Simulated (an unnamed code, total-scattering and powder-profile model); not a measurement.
**What does this PDF say?**

The sample is crystalline CsAl3. Simulated PDF in the usual small-box form: Gaussian pair peaks weighted by bi bj/⟨b⟩² (atomic numbers for X-rays), the baseline −4πρ₀r, resolution damping and a Fourier cut at Qmax. Settings: neutron weights, Uiso Cs 0.007, Al 0.0109 Å², Qmax 20 Å⁻¹, Qdamp 0.04 Å⁻¹, Qbroad 0.01 Å⁻¹, δ₂ 0 Å², r up to 25.0 Å, spherical particle of diameter 30 Å.

```
r (Å)  G (Å⁻²)
 0.90    -0.39
 1.10    -0.49
 1.20    -0.52
 1.40    -0.62
 1.50    -0.64
 1.70    -0.74
 1.80    -0.76
 2.00    -0.86
 2.20    -0.92
 2.30    -0.97
 2.50    -1.02
 2.60    -1.08
 2.80    -1.08
 3.00    -0.15
 3.10     1.86
 3.30     4.22
 3.40     2.23
 3.60     0.77
 3.70     1.96
 3.90     0.74
 4.10    -1.38
 4.20    -1.52
 4.40    -1.63
 4.50    -1.63
 4.70    -1.70
 4.80    -1.71
 5.00    -1.46
 5.20     1.68
 5.30     3.19
 5.50     0.21
 5.60    -1.34
 5.80    -1.78
 6.00    -0.24
 6.10     2.61
 6.30     5.27
 6.40     3.32
 6.60     0.10
 6.70    -1.06
 6.90    -2.02
 7.10    -2.09
 7.20    -2.02
 7.40    -1.15
 7.50    -0.66
 7.70    -1.54
 7.90    -1.65
 8.00    -0.39
 8.20     3.92
 8.30     4.66
 8.50     1.88
 8.60    -0.37
 8.80    -2.06
 9.00    -1.09
 9.10     0.70
 9.30     1.17
 9.40    -0.54
 9.60    -0.04
 9.70     1.70
 9.90     0.73
10.10    -2.00
10.20    -2.17
10.40    -1.95
10.50    -1.31
10.70    -0.79
10.90    -0.54
11.00     1.63
11.20     4.86
11.30     3.22
11.50    -1.06
11.60    -1.74
11.80    -0.27
```

**Question.** Assign the peaks at low r and give the coordination.

| maximum (Å) | G (Å⁻²) | heaviest pairs near it |
| --- | --- | --- |
| 3.26 | 4.5 | Cs–Al 3.258 Å, 8 per Cs on average; Al–Al 3.258 Å, 5.3 per Al on average |
| 3.75 | 2.2 | Cs–Al 3.762 Å, 6 per Cs on average; Al–Al 3.762 Å, 4 per Al on average |

Weights bi bj/⟨b⟩² an atom pair: Cs–Cs 1.89, Cs–Al 1.20, Al–Al 0.77.

Below the shortest distance G follows −4πρ₀r with ρ₀ = 0.0376 Å⁻³, a slope of -0.472 Å⁻³, scaled by the particle's shape factor. The cut at Qmax adds ripples of period 2π/Qmax = 0.31 Å.

The structure:

Space group I4/mmm (no. 139), a = 5.3194 Å, c = 7.5259 Å.

| site | atom | x | y | z |
| --- | --- | --- | --- | --- |
| 2a | Cs | 0 | 0 | 0 |
| 2b | Al | 1/2 | 1/2 | 0 |
| 4d | Al | 1/2 | 0 | 1/4 |

A made-up structure: cell and coordinates come from a r2SCAN relaxation of a made-up starting structure.

Run time: 21 s on 4 threads of Arm Neoverse V2, shared host (unnamed code, cell relaxation, r2SCAN, CsAl3, 4 atoms, k-mesh 7×7×7, cutoff 500 eV).

[Logs are printed without paths, hosts, clocks, repeated set-up lines and the standing remarks that a program may print on its own settings, such as how far it seeks lower states.]

[A formula made up here can match a known compound.]
